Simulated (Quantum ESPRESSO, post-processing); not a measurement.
# Ga2S2, layer by layer, part 7 of 7

What does each added layer of Ga2S2 bring in screening, and what does it do to the gap?

Quantum ESPRESSO 7.5; plane-wave DFT, PBE, GBRV ultrasoft pseudopotentials.

So far. Step 10 (Relaxing cell and ions, 2 layers):  The last row is no step: it is a fresh SCF in the final cell with a new plane-wave basis, -0 meV from the row before. Step 14 (Potential by pp.x, 2 layers): The slope in the vacuum is 0.100 eV/Å for an applied 0.10 V/Å, as it should be.

**15. Bands along a path, 2 layers: no field**

The input, n2.f0.bands.in:

```
&control
  prefix = 'n2.f0.bands'
  outdir = './out'
  pseudo_dir = './pseudo'
  calculation = 'bands'
  tefield = .true.
  dipfield = .true.
/
&system
  ibrav = 0
  nat = 8
  ntyp = 2
  ecutwfc = 40
  ecutrho = 200
  occupations = 'smearing'
  smearing = 'fd'
  degauss = 0.004
  edir = 3
  emaxpos = 0.97
  eopreg = 0.04
  eamp = 0.0
  nbnd = 54
/
&electrons
  conv_thr = 1e-07
  mixing_beta = 0.4
  electron_maxstep = 120
  mixing_mode = 'local-TF'
/
ATOMIC_SPECIES
  S   32.0600  s_pbe_v1.4.uspp.F.UPF
  Ga  69.7230  ga_pbe_v1.4.uspp.F.UPF
CELL_PARAMETERS angstrom
  3.59013766000000 0.00000000000000 0.00000000000000
  -1.79506883000000 3.10915041700000 0.00000000000000
  0.00000000000000 0.00000000000000 29.17750322100000
ATOMIC_POSITIONS crystal
  S   0.333333333300 0.666666666700 0.287976794800
  Ga  0.000000000000 0.000000000000 0.325478209900
  Ga  0.000000000000 0.000000000000 0.409434194400
  S   0.333333333300 0.666666666700 0.446799330000
  S   0.000000000000 0.000000000000 0.553200670000
  Ga  0.333333333300 0.666666666700 0.590565805600
  Ga  0.333333333300 0.666666666700 0.674521790100
  S   0.000000000000 0.000000000000 0.712023205200
K_POINTS crystal_b
4
  0.0000000000 0.0000000000 0.0000000000 12
  0.5000000000 0.0000000000 0.0000000000 12
  0.3333333333 0.3333333333 0.0000000000 12
  0.0000000000 0.0000000000 0.0000000000 1
```

Run with:

```bash
$ cp -r out/n2.f0.save out/n2.f0.bands.save
$ cp out/n2.f0.xml out/n2.f0.bands.xml
$ OMP_NUM_THREADS=1 mpirun -n 4 pw.x -nk 4 -in n2.f0.bands.in > n2.f0.bands.out
```

Output:

```text
[banner, memory and clock lines left out]
Program PWSCF v.7.5 starts

          URL

     Presently no symmetry can be used with electric field

     Atomic positions and unit cell read from directory:
     ./out/n2.f0.bands.save/

     G-vector sticks info

     bravais-lattice index     =            0
     lattice parameter (alat)  =       6.7844  a.u.
     unit-cell volume          =    2197.8475 (a.u.)^3
     number of atoms/cell      =            8
     number of atomic types    =            2
     number of electrons       =       100.00
     number of Kohn-Sham states=           54
     kinetic-energy cutoff     =      40.0000  Ry
     charge density cutoff     =     200.0000  Ry
     Exchange-correlation=  SLA  PW   PBX  PBC
                           (   1   4   3   4   0   0   0)

     celldm(1)=   6.784377  celldm(2)=   0.000000  celldm(3)=   0.000000
     celldm(4)=   0.000000  celldm(5)=   0.000000  celldm(6)=   0.000000

     crystal axes: (cart. coord. in units of alat)
               a(1) = (   1.000000   0.000000   0.000000 )
               a(2) = (  -0.500000   0.866025   0.000000 )
               a(3) = (   0.000000   0.000000   8.127127 )

     reciprocal axes: (cart. coord. in units 2 pi/alat)
               b(1) = (  1.000000  0.577350 -0.000000 )
               b(2) = (  0.000000  1.154701  0.000000 )
               b(3) = (  0.000000 -0.000000  0.123045 )

     PseudoPot. # 1 for S  read from file:
     ./pseudo/s_pbe_v1.4.uspp.F.UPF
     Pseudo is Ultrasoft + core correction, Zval =  6.0
     Generated by new atomic code, or converted to UPF format
     Using radial grid of  907 points,  6 beta functions with:
                l(1) =   0
                l(2) =   0
                l(3) =   1
                l(4) =   1
                l(5) =   2
                l(6) =   2
     Q(r) pseudized with  8 coefficients,  rinner =    1.300   1.300   1.300
                                                       1.300   1.300

     PseudoPot. # 2 for Ga read from file:
     ./pseudo/ga_pbe_v1.4.uspp.F.UPF
     Pseudo is Ultrasoft + core correction, Zval = 19.0
     Generated by new atomic code, or converted to UPF format
     Using radial grid of  871 points,  6 beta functions with:
                l(1) =   0
                l(2) =   0
                l(3) =   1
                l(4) =   1
                l(5) =   2
                l(6) =   2
     Q(r) pseudized with  8 coefficients,  rinner =    1.250   1.250   1.250
                                                       1.250   1.250

     atomic species   valence    mass     pseudopotential
     S                 6.00    32.06000     S ( 1.00)
     Ga               19.00    69.72300     Ga( 1.00)

     No symmetry found

   Cartesian axes

     site n.     atom                  positions (alat units)
         1        S      tau(   1) = (  -0.0000000   0.5773503   2.3404239  )
         2        Ga     tau(   2) = (   0.0000000   0.0000000   2.6452026  )
         3        Ga     tau(   3) = (   0.0000000   0.0000000   3.3275235  )
         4        S      tau(   4) = (  -0.0000000   0.5773503   3.6311947  )
         5        S      tau(   5) = (   0.0000000   0.0000000   4.4959319  )
         6        Ga     tau(   6) = (  -0.0000000   0.5773503   4.7996031  )
         7        Ga     tau(   7) = (  -0.0000000   0.5773503   5.4819240  )
         8        S      tau(   8) = (   0.0000000   0.0000000   5.7867027  )

     number of k points=    37  Fermi-Dirac smearing, width (Ry)=  0.0040
                       cart. coord. in units 2pi/alat
        k(    1) = (   0.0000000   0.0000000   0.0000000), wk =   0.0540541
        k(    2) = (   0.0416667   0.0240563   0.0000000), wk =   0.0540541
        k(    3) = (   0.0833333   0.0481125   0.0000000), wk =   0.0540541
        k(    4) = (   0.1250000   0.0721688   0.0000000), wk =   0.0540541
        k(    5) = (   0.1666667   0.0962250   0.0000000), wk =   0.0540541
        k(    6) = (   0.2083333   0.1202813   0.0000000), wk =   0.0540541
        k(    7) = (   0.2500000   0.1443376   0.0000000), wk =   0.0540541
        k(    8) = (   0.2916667   0.1683938   0.0000000), wk =   0.0540541
        k(    9) = (   0.3333333   0.1924501   0.0000000), wk =   0.0540541
        k(   10) = (   0.3750000   0.2165064   0.0000000), wk =   0.0540541
        k(   11) = (   0.4166667   0.2405626   0.0000000), wk =   0.0540541
        k(   12) = (   0.4583333   0.2646189   0.0000000), wk =   0.0540541
        k(   13) = (   0.5000000   0.2886751   0.0000000), wk =   0.0540541
        k(   14) = (   0.4861111   0.3127314   0.0000000), wk =   0.0540541
        k(   15) = (   0.4722222   0.3367877   0.0000000), wk =   0.0540541
        k(   16) = (   0.4583333   0.3608439   0.0000000), wk =   0.0540541
        k(   17) = (   0.4444444   0.3849002   0.0000000), wk =   0.0540541
        k(   18) = (   0.4305556   0.4089564   0.0000000), wk =   0.0540541
        k(   19) = (   0.4166667   0.4330127   0.0000000), wk =   0.0540541
        k(   20) = (   0.4027778   0.4570690   0.0000000), wk =   0.0540541
        k(   21) = (   0.3888889   0.4811252   0.0000000), wk =   0.0540541
        k(   22) = (   0.3750000   0.5051815   0.0000000), wk =   0.0540541
        k(   23) = (   0.3611111   0.5292377   0.0000000), wk =   0.0540541
        k(   24) = (   0.3472222   0.5532940   0.0000000), wk =   0.0540541
        k(   25) = (   0.3333333   0.5773503   0.0000000), wk =   0.0540541
        k(   26) = (   0.3055556   0.5292377   0.0000000), wk =   0.0540541
        k(   27) = (   0.2777778   0.4811252   0.0000000), wk =   0.0540541
        k(   28) = (   0.2500000   0.4330127   0.0000000), wk =   0.0540541
        k(   29) = (   0.2222222   0.3849002   0.0000000), wk =   0.0540541
        k(   30) = (   0.1944444   0.3367877   0.0000000), wk =   0.0540541
        k(   31) = (   0.1666667   0.2886751   0.0000000), wk =   0.0540541
        k(   32) = (   0.1388889   0.2405626   0.0000000), wk =   0.0540541
        k(   33) = (   0.1111111   0.1924501   0.0000000), wk =   0.0540541
        k(   34) = (   0.0833333   0.1443376   0.0000000), wk =   0.0540541
        k(   35) = (   0.0555556   0.0962250   0.0000000), wk =   0.0540541
        k(   36) = (   0.0277778   0.0481125   0.0000000), wk =   0.0540541
        k(   37) = (   0.0000000   0.0000000   0.0000000), wk =   0.0540541

     Dense  grid:   104949 G-vectors     FFT dimensions: (  32,  32, 250)

     Smooth grid:    75289 G-vectors     FFT dimensions: (  27,  27, 225)

     Check: negative core charge=   -0.000001

     The potential is recalculated from file :
     ./out/n2.f0.bands.save/charge-density

[...]
-0.9257  -0.8232   3.0213   3.2644   4.1491   4.2541

          k = 0.3472 0.5533 0.0000 (  9415 PWs)   bands (ev):

   -93.2213 -93.2213 -93.2212 -93.2212 -93.2040 -93.2040 -93.2039 -93.2039
   -93.1794 -93.1794 -93.1566 -93.1566 -13.9809 -13.9804 -13.9104 -13.9101
   -13.7593 -13.7593 -13.7072 -13.7069 -13.6210 -13.6209 -13.5933 -13.5933
   -13.5768 -13.5768 -13.5021 -13.5018 -13.4906 -13.4906 -13.3437 -13.3437
   -11.0369 -11.0257 -10.9236 -10.9184  -6.2131  -6.2027  -5.3405  -5.3297
    -3.8140  -3.7062  -3.4026  -3.2977  -1.9585  -1.8393  -1.2954  -1.2954
    -0.9206  -0.8670   2.9720   3.2310   4.2053   4.2554

          k = 0.3333 0.5774 0.0000 (  9429 PWs)   bands (ev):

   -93.2213 -93.2213 -93.2213 -93.2213 -93.2040 -93.2040 -93.2040 -93.2039
   -93.1794 -93.1794 -93.1566 -93.1566 -13.9807 -13.9807 -13.9104 -13.9104
   -13.7593 -13.7592 -13.7075 -13.7072 -13.6204 -13.6204 -13.5938 -13.5938
   -13.5770 -13.5769 -13.5012 -13.5009 -13.4914 -13.4914 -13.3436 -13.3436
   -11.0247 -11.0247 -10.9154 -10.9154  -6.2068  -6.2068  -5.3332  -5.3332
    -3.8368  -3.7287  -3.4268  -3.3216  -1.8811  -1.8811  -1.2949  -1.2949
    -0.9025  -0.9025   2.9550   3.2184   4.2390   4.2390

          k = 0.3056 0.5292 0.0000 (  9415 PWs)   bands (ev):

   -93.2214 -93.2213 -93.2212 -93.2212 -93.2040 -93.2040 -93.2039 -93.2039
   -93.1794 -93.1794 -93.1566 -93.1566 -13.9807 -13.9795 -13.9098 -13.9091
   -13.7596 -13.7594 -13.7065 -13.7062 -13.6221 -13.6221 -13.5925 -13.5925
   -13.5767 -13.5767 -13.5038 -13.5035 -13.4889 -13.4889 -13.3441 -13.3441
   -11.0685 -11.0437 -10.9478 -10.9361  -6.2105  -6.1879  -5.3365  -5.3147
    -3.7518  -3.6447  -3.3398  -3.2361  -2.0878  -1.8507  -1.3114  -1.2739
    -0.9147  -0.7931   3.0217   3.2725   4.1772   4.2597

          k = 0.2778 0.4811 0.0000 (  9403 PWs)   bands (ev):

   -93.2213 -93.2213 -93.2211 -93.2211 -93.2040 -93.2040 -93.2038 -93.2038
   -93.1795 -93.1794 -93.1567 -93.1566 -13.9787 -13.9763 -13.9064 -13.9050
   -13.7605 -13.7602 -13.7039 -13.7037 -13.6254 -13.6254 -13.5908 -13.5908
   -13.5767 -13.5766 -13.5079 -13.5076 -13.4848 -13.4847 -13.3462 -13.3462
   -11.1818 -11.1333 -11.0410 -11.0157  -6.1671  -6.1230  -5.2826  -5.2396
    -3.5239  -3.4191  -3.1140  -3.0143  -2.3835  -2.0407  -1.4045  -1.2031
    -0.8095  -0.5914   3.2033   3.4243   4.1237   4.2704

          k = 0.2500 0.4330 0.0000 (  9387 PWs)   bands (ev):

   -93.2213 -93.2213 -93.2211 -93.2210 -93.2040 -93.2040 -93.2037 -93.2037
   -93.1794 -93.1794 -93.1567 -93.1566 -13.9733 -13.9696 -13.8993 -13.8971
   -13.7620 -13.7615 -13.7004 -13.7002 -13.6283 -13.6283 -13.5908 -13.5908
   -13.5775 -13.5774 -13.5114 -13.5111 -13.4808 -13.4807 -13.3505 -13.3504
   -11.3612 -11.2936 -11.1952 -11.1553  -6.0475  -5.9882  -5.1278  -5.0648
    -3.1956  -3.0934  -2.7986  -2.7044  -2.6911  -2.3142  -1.5579  -1.2106
    -0.5721  -0.3563   3.4544   3.6364   4.1173   4.3085

          k = 0.2222 0.3849 0.0000 (  9373 PWs)   bands (ev):

   -93.2213 -93.2213 -93.2210 -93.2210 -93.2039 -93.2039 -93.2037 -93.2036
   -93.1795 -93.1794 -93.1567 -93.1566 -13.9637 -13.9586 -13.8877 -13.8846
   -13.7638 -13.7632 -13.6968 -13.6966 -13.6300 -13.6299 -13.5932 -13.5931
   -13.5799 -13.5798 -13.5138 -13.5133 -13.4773 -13.4772 -13.3574 -13.3574
   -11.5900 -11.5089 -11.3976 -11.3445  -5.8597  -5.7982  -4.8599  -4.7795
    -2.9492  -2.8009  -2.7043  -2.5643  -2.4302  -2.3427  -1.7415  -1.2860
    -0.2820  -0.1342   3.7088   3.8558   4.1632   4.3663

          k = 0.1944 0.3368 0.0000 (  9391 PWs)   bands (ev):

   -93.2213 -93.2212 -93.2210 -93.2210 -93.2040 -93.2039 -93.2037 -93.2036
   -93.1795 -93.1794 -93.1568 -93.1567 -13.9492 -13.9430 -13.8709 -13.8669
   -13.7656 -13.7649 -13.6936 -13.6934 -13.6302 -13.6301 -13.5977 -13.5977
   -13.5841 -13.5840 -13.5149 -13.5144 -13.4743 -13.4742 -13.3674 -13.3674
   -11.8460 -11.7561 -11.6285 -11.5647  -5.6461  -5.6059  -4.4909  -4.3976
    -3.0853  -2.7231  -2.3742  -2.2782  -2.0417  -1.9578  -1.9214  -1.3916
     0.0036   0.0438   3.9042   4.0376   4.2357   4.4095

          k = 0.1667 0.2887 0.0000 (  9365 PWs)   bands (ev):

   -93.2213 -93.2212 -93.2209 -93.2209 -93.2039 -93.2039 -93.2036 -93.2036
   -93.1795 -93.1793 -93.1567 -93.1566 -13.9301 -13.9230 -13.8486 -13.8436
   -13.7666 -13.7657 -13.6915 -13.6913 -13.6290 -13.6290 -13.6041 -13.6040
   -13.5897 -13.5897 -13.5150 -13.5143 -13.4717 -13.4716 -13.3806 -13.3805
   -12.1078 -12.0124 -11.8674 -11.7956  -5.4832  -5.4705  -4.0480  -3.9550
    -3.0328  -2.7187  -2.0752  -1.9400  -1.8487  -1.6432  -1.5789  -1.4920
     0.1599   0.2535   4.0529   4.1742   4.3039   4.4054

          k = 0.1389 0.2406 0.0000 (  9365 PWs)   bands (ev):

   -93.2212 -93.2211 -93.2209 -93.2209 -93.2039 -93.2038 -93.2036 -93.2036
   -93.1794 -93.1793 -93.1566 -93.1566 -13.9073 -13.8999 -13.8207 -13.8147
   -13.7656 -13.7644 -13.6908 -13.6907 -13.6268 -13.6267 -13.6114 -13.6114
   -13.5962 -13.5961 -13.5148 -13.5138 -13.4696 -13.4695 -13.3968 -13.3967
   -12.3585 -12.2596 -12.0969 -12.0192  -5.4680  -5.3845  -3.5752  -3.5295
    -2.7594  -2.5102  -2.1139  -1.5624  -1.5299  -1.4425  -1.2778  -1.2153
     0.2117   0.4483   4.2201   4.2550   4.3256   4.3820

          k = 0.1111 0.1925 0.0000 (  9361 PWs)   bands (ev):

   -93.2211 -93.2211 -93.2209 -93.2209 -93.2038 -93.2037 -93.2036 -93.2035
   -93.1794 -93.1793 -93.1567 -93.1566 -13.8834 -13.8766 -13.7880 -13.7804
   -13.7596 -13.7585 -13.6917 -13.6916 -13.6239 -13.6239 -13.6189 -13.6189
   -13.6024 -13.6023 -13.5155 -13.5141 -13.4679 -13.4678 -13.4154 -13.4153
   -12.5850 -12.4839 -12.3033 -12.2213  -5.5322  -5.3871  -3.2601  -3.1449
    -2.2995  -2.1156  -1.9321  -1.5247  -1.1700  -1.0869  -0.9593  -0.9060
     0.2105   0.5803   4.1103   4.1857   4.4714   4.5553

          k = 0.0833 0.1443 0.0000 (  9333 PWs)   bands (ev):

   -93.2210 -93.2209 -93.2209 -93.2209 -93.2036 -93.2036 -93.2036 -93.2035
   -93.1793 -93.1793 -93.1567 -93.1566 -13.8628 -13.8576 -13.7559 -13.7474
   -13.7405 -13.7394 -13.6938 -13.6937 -13.6264 -13.6264 -13.6206 -13.6205
   -13.6076 -13.6075 -13.5196 -13.5173 -13.4666 -13.4665 -13.4351 -13.4350
   -12.7778 -12.6748 -12.4758 -12.3907  -5.6251  -5.4384  -3.1893  -2.8521
    -1.7317  -1.6060  -1.5103  -1.3129  -0.8821  -0.8026  -0.7045  -0.6591
     0.1733   0.6530   3.7873   3.9733   4.6967   4.7250

          k = 0.0556 0.0962 0.0000 (  9335 PWs)   bands (ev):

   -93.2209 -93.2209 -93.2208 -93.2208 -93.2036 -93.2035 -93.2035 -93.2035
   -93.1794 -93.1794 -93.1568 -93.1567 -13.8494 -13.8460 -13.7310 -13.7266
   -13.7025 -13.6984 -13.6963 -13.6961 -13.6323 -13.6323 -13.6179 -13.6178
   -13.6113 -13.6113 -13.5319 -13.5277 -13.4657 -13.4656 -13.4522 -13.4520
   -12.9282 -12.8231 -12.6058 -12.5185  -5.7103  -5.4989  -3.2057  -2.7206
    -1.1527  -1.0807  -0.9928  -0.9416  -0.6772  -0.6003  -0.5223  -0.4830
     0.1114   0.6764   3.3881   3.6626   4.4619   4.5658

          k = 0.0278 0.0481 0.0000 (  9335 PWs)   bands (ev):

   -93.2209 -93.2209 -93.2208 -93.2208 -93.2035 -93.2035 -93.2035 -93.2035
   -93.1794 -93.1794 -93.1568 -93.1567 -13.8431 -13.8407 -13.7086 -13.7072
   -13.6983 -13.6982 -13.6615 -13.6585 -13.6363 -13.6362 -13.6158 -13.6156
   -13.6135 -13.6135 -13.5555 -13.5475 -13.4652 -13.4651 -13.4621 -13.4621
   -13.0263 -12.9191 -12.6867 -12.5982  -5.7677  -5.5435  -3.2333  -2.6797
    -0.6744  -0.6678  -0.5587  -0.5549  -0.5403  -0.4811  -0.4141  -0.3788
     0.0234   0.6635   3.0199   3.3618   4.1198   4.2267

          k = 0.0000 0.0000 0.0000 (  9315 PWs)   bands (ev):

   -93.2208 -93.2208 -93.2208 -93.2208 -93.2035 -93.2035 -93.2035 -93.2035
   -93.1794 -93.1793 -93.1567 -93.1566 -13.8414 -13.8392 -13.6990 -13.6990
   -13.6989 -13.6989 -13.6376 -13.6376 -13.6376 -13.6376 -13.6142 -13.6142
   -13.6142 -13.6142 -13.5746 -13.5624 -13.4650 -13.4650 -13.4649 -13.4649
   -13.0610 -12.9527 -12.7142 -12.6253  -5.7878  -5.5596  -3.2447  -2.6718
    -0.5176  -0.5176  -0.4424  -0.4424  -0.3785  -0.3785  -0.3447  -0.3447
    -0.0557   0.6471   2.8592   3.2313   3.9694   4.0780

     XML data file, pseudopotentials, collected wavefunctions

                                        0.00s GPU  (     389 calls)
[key lines of the parts left out:]
Dipole field          0.0000 Ry au,
```

Wall time 1.9 min (4 MPI ranks of Arm Neoverse V1, shared host); peak memory 0.6 GiB.

This step gave:

```
dipole along the normal              : 0 e·Å
valence top, on the run's zero       : 0.6764 eV
conduction bottom, on the run's zero : 2.767 eV
gap by band count                    : 2.090 eV
```

Band numbers count within the set of bands kept for display. The electronic bands at the labelled points (eV, zero at the highest filled level of the SCF mesh; v1 is the highest filled band, c1 the lowest empty one):

```csv
point,v4,v3,v2,v1,c1,c2,c3,c4
Γ,-1.02,-1.02,-0.73,-0.03,2.18,2.56,3.29,3.40
halfway,-1.72,-1.66,-0.51,-0.30,2.81,3.01,3.23,3.28
M,-2.18,-2.05,-1.66,-1.39,2.09,2.24,2.39,2.63
halfway,-2.10,-1.93,-1.61,-1.39,2.66,2.66,3.04,3.35
K,-1.97,-1.97,-1.58,-1.58,2.28,2.54,3.56,3.56
halfway,-2.25,-2.17,-0.52,-0.42,3.38,3.50,3.63,3.73
Γ,-1.02,-1.02,-0.73,-0.03,2.18,2.56,3.29,3.40
```

Along this path the valence top lies between K and Γ and the conduction bottom at M.

**16. Polarisability from the dipole between 0 and 0.1 V/A, 2 layers**

Read from the output:

* polarisability a cell: 11.22 Å³
* sheet polarisability 4πα/A: 12.64 Å

Change of the potential energy, second field less first against z:

z (Å), change of the potential energy, second field less first (eV) and a bar from the least value:
```
        0     -0.413 #######
        1     -0.727 
        2     -0.627 ##
        3     -0.527 ####
        4     -0.427 ######
        5     -0.327 ########
        6     -0.229 ##########
        7     -0.141 ############
        8     -0.097 #############
        9     -0.089 #############
       10     -0.080 ##############
       11     -0.069 ##############
       12     -0.056 ##############
       13     -0.052 ##############
       14     -0.031 ###############
       15      0.023 ################
       16      0.050 ################
       17      0.055 ################
       18      0.067 #################
       19      0.077 #################
       20      0.088 #################
       21      0.093 #################
       22      0.129 ##################
       23      0.212 ####################
       24      0.310 ######################
       25      0.410 ########################
       26      0.510 ##########################
       27      0.610 ############################
       28      0.710 ##############################
       29     -0.179 ###########
```

**17. The series side by side**

All levels:

| level | sheet polarisability (Å) | gap without a field (eV) | vacuum over the valence top of the mesh (eV) | CPU time (s) |
| --- | --- | --- | --- | --- |
| 1 layer | 6.33 | 2.554 | 6.273 | 850.2 |
| 2 layers | 12.64 | 2.09 | 5.955 | 2862 |

**18. By hand**

From 1 to 2 layers, over the growth of the distance between the outermost mean planes: (12.637 − 6.330) Å / 7.737 Å = 0.815 = 1 − 1/ε, so ε = 5.4.

**19. What came out**

| Quantity | Value |
| --- | --- |
| 4πα/A of 1 layer | 6.33 Å |
| gap along the path, 1 layer | 2.55 eV |
| Kohn-Sham ionisation potential, 1 layer | 6.27 eV |
| 4πα/A of 2 layers | 12.64 Å |
| gap along the path, 2 layers | 2.09 eV |
| Kohn-Sham ionisation potential, 2 layers | 5.95 eV |

What this shows: The sheet polarisability 4πα/A grows as 6.33 and 12.64 Å for 1 and 2 layers (PBE, GBRV ultrasoft). The last layer adds 7.74 Å between the outermost mean planes and 6.31 Å of 4πα/A; 1 − 1/ε = 0.815 gives ε = 5.4 along the normal for the stacked crystal at this spacing. The gap runs 2.55 and 2.09 eV. Relaxed under PBE-D3(BJ), the lattice constant goes from 3.589 to 3.590 Å. For one layer the induced dipoles at +0.1 and −0.1 V/Å differ in size by 0.2 %, which is SCF noise. The nearest atoms of neighbouring layers lie 3.73 Å apart. With 1 − 1/ε so near one, ε is touchy: 0.1 Å more spacing would give ε = 5.1. One stacking was chosen. The ions are clamped in the field. Semilocal gaps are too small and shrink less with thickness than quasiparticle gaps, which also feel the screening by neighbours. Spin-orbit coupling is left out; depending on the atoms that carry the levels of interest, it can split and shift them by some tens of meV.

[Logs are printed without paths, hosts, clocks, repeated set-up lines and the standing remarks that a program may print on its own settings, such as how far it seeks lower states.]

[Hosts, paths, dates, database ids (printed as entryN), source tags and the programs' standing remarks are cut or masked in the printed files.]

[Maps of the electrostatic potential energy from the unnamed code leave out the sawtooth potential of an applied field or a dipole correction, so their vacuum need not be flat; planar profiles and work functions include it.]
